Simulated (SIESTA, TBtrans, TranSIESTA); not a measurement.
# 2 layers of Ta in Cu(111), on the host's in-plane sites (relaxed at zero bias, lead layers held): electron transport, part 2 of 4

Which level of theory is enough for the transmission of 2 layers of Ta in Cu(111), on the host's in-plane sites (relaxed at zero bias, lead layers held)? The current runs along the third cell vector; the first and last atoms are layers of the leads.

SIESTA 5.4.2, TranSIESTA 5.4.2 and TBtrans 5.4.2; PBE, numerical atomic orbitals (DZP), PseudoDojo norm-conserving files converted to PSML; other levels are named step by step (the session's first sound run).

So far. Step 2 (Relaxation with the leads held): The path lists 13 of the run's 14 geometries; the energy of the last one is missing from the table. From the first geometry to the last the energy changes by -0.448 eV. Step 3 (Bulk run of the lead): SIESTA lists orbital radii in bohr. The longest on the lead's atoms, 6.29 bohr, is 3.33 Å, so two such orbitals overlap up to 6.66 Å; the nearest atoms of layers two apart are 8.54 Å apart.

In doubt: a PseudoDojo file used here is known to give poor structures and forces, which bears on pressures, cells, forces and phonons.

## 4. The junction at zero bias

This step: PBE, numerical atomic orbitals (DZP), PseudoDojo norm-conserving files converted to PSML; open system by non-equilibrium Green functions (TranSIESTA 5.4.2).

System of this step: 2 layers of Ta in Cu(111), on the host's in-plane sites as built, then relaxed. The cell holds 15 atoms: 13 Cu and 2 Ta. Its edges and angles: a = 2.574 Å, b = 2.574 Å, c = 33.699 Å, α = 90.0°, β = 90.0°, γ = 60.0°. Regions: left electrode layer, 3 atoms (3 Cu); scattering region, 9 atoms (7 Cu and 2 Ta); right electrode layer, 3 atoms (3 Cu). The structure's axis is c.

Now the junction itself. A periodic cycle gives a start, then the density is found from Green functions with open boundaries, summed on a complex contour that starts below the deepest valence shell.

DEV.fdf

```
SystemLabel DEV
NumberOfAtoms 15
NumberOfSpecies 2
%block ChemicalSpeciesLabel
  1 29 Cu
  2 73 Ta
%endblock ChemicalSpeciesLabel
LatticeConstant 1.0 Ang
%block LatticeVectors
  2.573869 0.000000 0.000000
  1.286934 2.229036 0.000000
  0.000000 0.000000 33.698601
%endblock LatticeVectors
AtomicCoordinatesFormat Ang
%block AtomicCoordinatesAndAtomicSpecies
  0.000000 0.000000 1.050777 1
  1.286934 0.743012 3.152332 1
  2.573869 1.486024 5.253887 1
  0.000004 0.000002 7.494677 1
  1.287059 0.743091 9.734554 1
  2.573867 1.486024 11.952823 1
  -0.000040 -0.000024 14.399868 2
  1.286926 0.743009 17.200765 2
  2.573907 1.486055 19.645558 1
  0.000404 0.000371 21.863503 1
  1.286973 0.743045 24.093342 1
  2.573873 1.486027 26.282589 1
  0.000000 0.000000 28.444714 1
  1.286934 0.743012 30.546269 1
  2.573869 1.486024 32.647824 1
%endblock AtomicCoordinatesAndAtomicSpecies
XC.Functional GGA
XC.Authors PBE
PAO.BasisSize DZP
PAO.EnergyShift 0.01 Ry
PAO.SplitNorm 0.15
Mesh.Cutoff 300 Ry
ElectronicTemperature 300 K
Spin non-polarized
MaxSCFIterations 200
SCF.MustConverge true
SCF.DM.Tolerance 0.002
SCF.H.Tolerance 0.03 eV
TS.SCF.DM.Tolerance 0.0001
TS.SCF.H.Tolerance 2.205e-04 Ry
SCF.Mixer.Method Pulay
SCF.Mixer.Weight 0.05
SCF.Mixer.History 10
WriteMullikenPop 1
%block kgrid.MonkhorstPack
  10 0 0 0.0
  0 10 0 0.0
  0 0 2 0.0
%endblock kgrid.MonkhorstPack
%block TS.Elecs
  Left
  Right
%endblock TS.Elecs
%block TS.Elec.Left
  HS ELEC.TSHS
  DM-init bulk
  chemical-potential Left
  semi-inf-direction -A3
  electrode-position 1
  bulk true
  Eta 0.0001 eV
  Out-of-core true
  tbt.Out-of-core false
%endblock TS.Elec.Left
%block TS.Elec.Right
  HS ELEC.TSHS
  DM-init bulk
  chemical-potential Right
  semi-inf-direction +A3
  electrode-position end -1
  bulk true
  Eta 0.0001 eV
  Out-of-core true
  tbt.Out-of-core false
%endblock TS.Elec.Right
%block TS.ChemPots
  Left
  Right
%endblock TS.ChemPots
%block TS.ChemPot.Left
  mu V/2
  contour.eq
    begin
      C-Left
      T-Left
    end
%endblock TS.ChemPot.Left
%block TS.Contour.C-Left
  part circle
  from -130.0 eV + V/2 to -10 kT + V/2
  points 40
  method g-legendre
%endblock TS.Contour.C-Left
%block TS.Contour.T-Left
  part tail
  from prev to inf
  points 10
  method g-fermi
%endblock TS.Contour.T-Left
%block TS.ChemPot.Right
  mu -V/2
  contour.eq
    begin
      C-Right
      T-Right
    end
%endblock TS.ChemPot.Right
%block TS.Contour.C-Right
  part circle
  from -130.0 eV - V/2 to -10 kT - V/2
  points 40
  method g-legendre
%endblock TS.Contour.C-Right
%block TS.Contour.T-Right
  part tail
  from prev to inf
  points 10
  method g-fermi
%endblock TS.Contour.T-Right
TS.Elecs.Neglect.Principal true
TS.Contours.Eq.Pole 2.5 eV
%block TS.Contours.nEq
  neq
%endblock TS.Contours.nEq
%block TS.Contour.nEq.neq
  part line
  from -|V|/2 - 5 kT to |V|/2 + 5 kT
  delta 0.02 eV
  method mid-rule
%endblock TS.Contour.nEq.neq
Diag.ParallelOverK true
SaveElectrostaticPotential true
DM.UseSaveDM true
SolutionMethod transiesta
TS.Voltage 0 eV
TS.SCF.dQ.Converge false
TS.Contours.nEq.Eta 0.005 eV
```

Started as:

```bash
$ OMP_NUM_THREADS=1 mpirun -n 4 siesta DEV.fdf > dzp.scf0.out
```

Output:

```text
[set-up: chosen lines alone; mixer, timer, moment and ruler lines and repeats of a warning are left out throughout]
                           *  WELCOME TO SIESTA  *
reinit: Reading from file DEV.fdf
reinit: System Label: DEV
Semicore shell(s) with  8 electrons included in the valence for Cu
Semicore shell(s) with  8 electrons included in the valence for Ta
# WARNING: This information might be incomplete!
siesta: System type = bulk
initatomlists: Number of atoms, orbitals, and projectors:     15   285   298
redata: Spin configuration                          = none
redata: Mesh Cutoff                                 =   300.0000 Ry
redata: Max. number of SCF Iter                     =      200
Total number of electrons:   273.000000
siesta: k-grid: Number of k-points = 116
Electrode: Left has very few k-points in the semi-infinite direction, at least 20 is recommended.
ts: Voltage                                         =    0.0000 Volts
ts: Electronic temperature                          =  300.000000 K
ts: Solution method                                 =    BTD
ts:           >> Electrodes <<
ts: >> Left
ts:   Semi-infinite direction for electrode         = negative wrt. E3
ts:   Chemical shift                                =    0.000000 eV
ts:   Electronic temperature                        =  300.000000 K
ts:   Bulk H, S in electrode region                 =    T
ts: >> Right
ts:   Semi-infinite direction for electrode         = positive wrt. E3
ts:   Chemical shift                                =    0.000000 eV
ts:   Electronic temperature                        =  300.000000 K
ts:   Bulk H, S in electrode region                 =    T
ts:            >> Residual contour <<
ts:    Number of poles                              =   16
ts:          >> Equilibrium contour <<
 Left principal cell is perfect!
 Right principal cell is perfect!
Attempting to read DM, EDM from TSDE file... Failed...
Attempting to read DM from file... Failed...
transiesta: Initialization run using siesta
InitMesh: MESH = 24 x 24 x 360 = 207360
InitMesh: Mesh cutoff (required, used) =   300.000   315.416 Ry
[...]
iscf     Eharris(eV)        E_KS(eV)     FreeEng(eV)     dDmax    Ef(eV) dHmax(eV)
   scf:    1   -59073.202593   -66777.272328   -66777.380097  3.358576  3.214683**********
   scf:    2   344201.387352    56146.575964    56146.560444 51.044045 29.770508**********
   scf:    3  -103750.169893   -61783.991659   -61784.014621 51.342880  5.268638**********
   scf:    4   -72334.077117   -70283.725807   -70283.743712  2.100098  2.956222309.899407
   scf:    5   -70154.191361   -70260.176847   -70260.201968  0.178565  2.422822337.216847
   scf:    6   -70335.549014   -70318.993846   -70319.019446  0.062646  2.321781294.641217
   scf:    7   -69450.595573   -70302.839391   -70302.859023  0.437705  0.487315294.494032
   scf:    8   -70691.618621   -70554.832404   -70554.848102  0.551462 -0.757208 95.740733
   scf:    9   -70597.346307   -70594.366575   -70594.380767  0.282142 -1.567024 15.837181
   scf:   10   -70598.017811   -70597.021697   -70597.033834  0.138767 -2.119195  9.166382
   scf:   11   -70597.286230   -70597.196474   -70597.209021  0.015440 -2.225959  3.661372
   scf:   12   -70596.949109   -70597.196301   -70597.209823  0.021952 -2.396433  7.351112
[... 96 further cycles ...]
ts-scf:   81    72990.095878    72990.529876    72990.529876  0.020091 -2.605213 54.633886
ts-q:         D        E1        C1        E2        C2         dQ
ts-q:     0.025    56.763    -0.042    56.763    -0.043 -0.159E+03
ts-scf:   82    72990.413747    72990.210069    72990.210069  0.009941 -2.605213 12.776186
ts-q:     0.025    56.763    -0.042    56.763    -0.043 -0.159E+03
ts-scf:   83    72990.260465    72990.245249    72990.245249  0.001358 -2.605213  5.260106
ts-q:     0.025    56.763    -0.042    56.763    -0.043 -0.159E+03
ts-scf:   84    72990.249926    72990.284288    72990.284288  0.001056 -2.605213  4.701124
ts-q:     0.025    56.763    -0.042    56.763    -0.043 -0.159E+03
ts-scf:   85    72990.258241    72990.223999    72990.223999  0.002080 -2.605213 10.501702
ts-q:     0.025    56.763    -0.042    56.763    -0.043 -0.159E+03
ts-scf:   86    72990.246283    72990.283931    72990.283931  0.001837 -2.605213  3.619002
ts-q:     0.025    56.763    -0.042    56.763    -0.043 -0.159E+03
ts-scf:   87    72990.292598    72990.313972    72990.313972  0.000294 -2.605213  3.048780
ts-q:     0.025    56.763    -0.042    56.763    -0.043 -0.159E+03
ts-scf:   88    72990.328835    72990.296177    72990.296177  0.000474 -2.605213  1.971179
ts-q:     0.025    56.763    -0.042    56.763    -0.043 -0.159E+03
ts-scf:   89    72990.296487    72990.295661    72990.295661  0.000025 -2.605213  1.911938
ts-q:     0.025    56.763    -0.042    56.763    -0.043 -0.159E+03
ts-scf:   90    72990.285031    72990.308108    72990.308108  0.000185 -2.605213  0.004890
ts-q:     0.025    56.763    -0.042    56.763    -0.043 -0.159E+03
ts-scf:   91    72990.308109    72990.308107    72990.308107  0.000000 -2.605213  0.004633
ts-q:     0.025    56.763    -0.042    56.763    -0.043 -0.159E+03
ts-scf:   92    72990.308116    72990.308091    72990.308091  0.000001 -2.605213  0.001652
SCF Convergence by DM+H criterion
max |DM_out - DM_in|         :     0.0000007313
max |H_out - H_in|      (eV) :     0.0016516981
     Q(TS) - Q(dev)          :  -159.2972742453
SCF cycle converged after 92 iterations
[...]
siesta: E_KS(eV) =            81729.8926
[...]
transiesta: Charge distribution, target =    273.00000
Total charge                  [Q]  :    113.70273
Device                        [D]  :      0.02485
Left                          [E1] :    56.76342
Left                 / device [C1] :    -0.04217
Right                         [E2] :    56.76342
Right                / device [C2] :    -0.04337
Other                         [O]  :      0.23658
Excess charge                [dQ]  : -1.59297E+02
[...]
siesta: Final energy (eV):
siesta:  Band Struct. = -114363.536036
siesta:       Kinetic =   14188.006660
siesta:       Hartree = -854504.087422
siesta:         Edftu =       0.000000
siesta:       Eso     =       0.000000
siesta:    Ext. field =       0.000000
siesta:         Exch. =   -4674.437675
siesta:         Corr. =    -232.004473
siesta:     Bulk bias =       0.000000
siesta:   Exch.-corr. =   -4906.442149
siesta:  Ion-electron =  947902.449505
siesta:       Ion-ion =  -20950.034012
siesta:       Ekinion =       0.000000
siesta: D3 dispersion =       0.000000
siesta:         Total =   81729.892583
ts:         E-dN  =       0.000000
ts:     Band Stru =     102.001610
ts:       Kinetic =       0.466845
ts:      Ion-elec =  953350.404828
ts:         Total =   72990.308091
siesta:         Fermi =      -2.605213
siesta: Atomic forces (eV/Ang):
siesta:      1    0.003286    0.001882  -39.683019
siesta:      2    0.013681    0.008161  -99.381121
siesta:      3   -0.018423   -0.010951 -196.850034
siesta:      4    0.004097    0.002669************
siesta:      5    0.299314    0.189673-9805.962595
siesta:      6    0.004703    0.002902-4753.511665
siesta:      7    0.000817    0.000511-1430.364693
siesta:      8    0.000542    0.000389-1512.991758
siesta:      9    0.014747    0.013939  459.314298
siesta:     10   -0.035554   -0.032943 5536.262327
siesta:     11    0.013417    0.01233110582.829570
siesta:     12    0.001301    0.00128815569.848413
siesta:     13    0.021050    0.012013  182.202660
siesta:     14   -0.015907   -0.008939  109.023297
siesta:     15   -0.004718   -0.002783   58.474888
siesta: ----------------------------------------
siesta:    Tot    0.302354    0.190141   -1.340463
[...]
WARNING: BASIS_ENTHALPY and BASIS_HARRIS_ENTHALPY files are deprecated. They will be removed in future releases.
[...]
Mulliken Atomic Populations:
Atom #   charge [q] valence [e]  Species
     1     0.000000   19.000000  Cu
     2    -0.005727   19.005727  Cu
     3     0.145102   18.854898  Cu
     4    19.008683   -0.008683  Cu
     5    19.000455   -0.000455  Cu
     6    19.000032   -0.000032  Cu
     7    13.000004   -0.000004  Ta
     8    12.999999    0.000001  Ta
     9    19.000002   -0.000002  Cu
    10    19.000038   -0.000038  Cu
    11    19.000405   -0.000405  Cu
    12    19.008303   -0.008303  Cu
    13     0.146522   18.853478  Cu
    14    -0.006546   19.006546  Cu
    15     0.000000   19.000000  Cu
--------------------
 Total   159.297274
[...]
Job completed
Job completed
```

Run time: 6.7 min. Hardware: 4 MPI ranks of Arm Neoverse V2, shared host; peak memory 0.89 GiB.

The run finished; it serves as a test, and its numbers are not taken as the result.

The cycle met its tolerances with 159 electrons missing, so this case is not a sound solution and its transmission is not used. The charge balance is the check that shows it.

## 5. Self-consistent junction, 0 V, case periodic cell

This step: PBE, numerical atomic orbitals (DZP), PseudoDojo norm-conserving files converted to PSML; periodic run of the junction (SIESTA 5.4.2).

Changed here: periodic cell. A periodic run needs no contour and no self-energies in its cycle; at zero bias it agrees with the open one where the leads screen well.

Changes to DEV.fdf since step 4:

```diff
@@ -41,6 +41,4 @@
 SCF.MustConverge true
-SCF.DM.Tolerance 0.002
-SCF.H.Tolerance 0.03 eV
-TS.SCF.DM.Tolerance 0.0001
-TS.SCF.H.Tolerance 2.205e-04 Ry
+SCF.DM.Tolerance 0.0001
+SCF.H.Tolerance 0.001 eV
 SCF.Mixer.Method Pulay
@@ -138,5 +136,3 @@
 DM.UseSaveDM true
-SolutionMethod transiesta
-TS.Voltage 0 eV
-TS.SCF.dQ.Converge false
-TS.Contours.nEq.Eta 0.005 eV
+SolutionMethod diagon
+TS.HS.Save true
```

Started as:

```bash
$ OMP_NUM_THREADS=1 mpirun -n 4 siesta DEV.fdf > periodic.scf0.out
```

Output:

```text
[...]
initatomlists: Number of atoms, orbitals, and projectors:     15   285   298
siesta: k-grid: Number of k-points = 116
Attempting to read DM from file... Failed...
InitMesh: MESH = 24 x 24 x 360 = 207360
[...]
iscf     Eharris(eV)        E_KS(eV)     FreeEng(eV)     dDmax    Ef(eV) dHmax(eV)
[...]
scf:   32   -70597.437778   -70597.437777   -70597.450012  0.000111 -1.421906  0.002914
   scf:   33   -70597.437775   -70597.437776   -70597.450012  0.000124 -1.422105  0.001598
   scf:   34   -70597.437774   -70597.437775   -70597.450012  0.000046 -1.422148  0.001350
   scf:   35   -70597.437774   -70597.437774   -70597.450012  0.000026 -1.422150  0.000990
[...]
SCF Convergence by DM+H criterion
max |DM_out - DM_in|         :     0.0000261897
max |H_out - H_in|      (eV) :     0.0009900654
SCF cycle converged after 35 iterations
siesta:         Total =  -70597.437774
siesta:         Fermi =      -1.422150
Job completed
```

Elapsed: 1.7 min, on 4 MPI ranks; peak memory 0.89 GiB.

Counted from each run's Fermi level, the end layer's on-site energies lie 0.060 eV from those of the bulk electrode, a step that scatters a little.

(Part 2 of 4 ends here.)

[Logs are printed without paths, hosts, clocks, repeated set-up lines and the standing remarks that a program may print on its own settings, such as how far it seeks lower states.]

[Hosts, paths, dates, database ids (printed as entryN), source tags and the programs' standing remarks are cut or masked in the printed files.]

[The hand estimate by Mott's formula is printed only where it lies within 25 % of the full integral.]
